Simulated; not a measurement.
```xyz
7
Lattice="0.000 4.613 4.613 4.613 0.000 4.613 4.613 4.613 0.000" Properties=species:S:1:pos:R:3 pbc="T T T" subject="CsAgMoO4 (built on the sites of a database entry of CsLiMoO4): from the cell to its phonons" method="DFT PBE+D4, scalar-relativistic, plane waves, PAW" program="unnamed code" settings_of_one_run="cutoff 420 eV, 4×4×4 k-mesh, 2×2×2 q-mesh, fixed occupations" cost="2 runs, 83 s in all on 8 threads of Arm Neoverse V2, shared host (the runs of this entry)" notes="The structure was built from a prototype and need not be the compound’s stable phase. The program’s warnings: phonon interpolation lacks quadrupole term and vibrations at or below zero. The program warns that the interpolation holds no quadrupole term, so branches close to Γ can be off in this crystal. Spin-orbit coupling is left out, which can matter for the heavy elements here. In the phonons the program treats the change of the C6 weights of the dispersion term with coordination only in part. The starting cell was built on a prototype and not taken from a measurement, so the phase need not exist. These are harmonic frequencies at zero temperature: anharmonic shifts, linewidths and thermal expansion are left out." space_group_within_0p01_a="F-43m" volume_per_atom="28.1 Å³" gap_on_the_k_mesh="2.90 eV" highest_optical_mode_at_the_zone_centre_no_lo_to_term="908 cm⁻¹" top_of_the_zone_centre_spectrum_with_the_field="908 cm⁻¹" lowest_optical_zone_centre_mode="-106 cm⁻¹" mean_high_frequency_dielectric_constant="2.84" largest_born_charge_third_of_the_trace="3.54 e" lowest_mode_on_the_q_mesh_acoustic_modes_at_gamma_apart="-106 cm⁻¹" highest_frequency_on_the_path_or_at_a_solved_wavevector="908 cm⁻¹" imaginary_modes_on_the_2x2x2_q_mesh="yes"
Cs    6.920    6.920    6.920
Ag    4.613    4.613    4.613
Mo    2.307    2.307    2.307
O     3.331    5.896    5.896
O     5.896    5.896    3.331
O     5.896    3.331    5.896
O     3.331    3.331    3.331
```

```xyz
3
Lattice="0.000 3.077 3.077 3.077 0.000 3.077 3.077 3.077 0.000" Properties=species:S:1:pos:R:3 pbc="T T T" subject="Lattice dynamics of Mg2Ir (built on the sites of a database entry of Sr2Rh)" method="DFT PBEsol, scalar-relativistic, plane waves, PAW" program="unnamed code" settings_of_one_run="cutoff 420 eV, 10×10×10 k-mesh, 2×2×2 q-mesh, Methfessel-Paxton occupations, smearing width 0.15 eV" cost="2 runs, 26 s in all on 8 threads of Arm Neoverse V2, shared host (the runs of this entry)" notes="The structure was built from a prototype and need not be the compound’s stable phase. The program’s warnings: eigensolver not converged. With no gap, or one that is small against the smearing, the frequencies hang on the k mesh and the smearing, most of all near Kohn anomalies. The phonon runs are without spin polarisation, although the cell has an odd electron count. Spin-orbit coupling is left out, which can matter for the heavy elements here. A phonon run warned that its eigensolver left some bands unconverged in a pass. The starting cell was built on a prototype and not taken from a measurement, so the phase need not exist. The q mesh stands for a supercell only 8.7 Å across, so branches between the solved wavevectors are rough. These are harmonic frequencies at zero temperature: anharmonic shifts, linewidths and thermal expansion are left out." space_group_within_0p01_a="Fm-3m" volume_per_atom="19.4 Å³" electronic_character="no gap on this mesh" highest_optical_mode_at_the_zone_centre_no_lo_to_term="294 cm⁻¹" lowest_optical_zone_centre_mode="221 cm⁻¹" lowest_mode_on_the_q_mesh_acoustic_modes_at_gamma_apart="55.8 cm⁻¹" highest_frequency_on_the_path_or_at_a_solved_wavevector="309 cm⁻¹" zero_point_energy_per_atom="35.0 meV" heat_capacity_at_300_k="23.0 J/(mol atoms K)" vibrational_entropy_at_300_k="32.3 J/(mol atoms K)" debye_temperature_second_moment="384 K" imaginary_modes_on_the_2x2x2_q_mesh="none"
Mg    4.616    4.616    4.616
Mg    1.539    1.539    1.539
Ir    0.000    0.000    0.000
```

[Logs are printed without paths, hosts, clocks, repeated set-up lines and the standing remarks that a program may print on its own settings, such as how far it seeks lower states.]

[Hosts, paths, dates, database ids (printed as entryN), source tags and the programs' standing remarks are cut or masked in the printed files.]
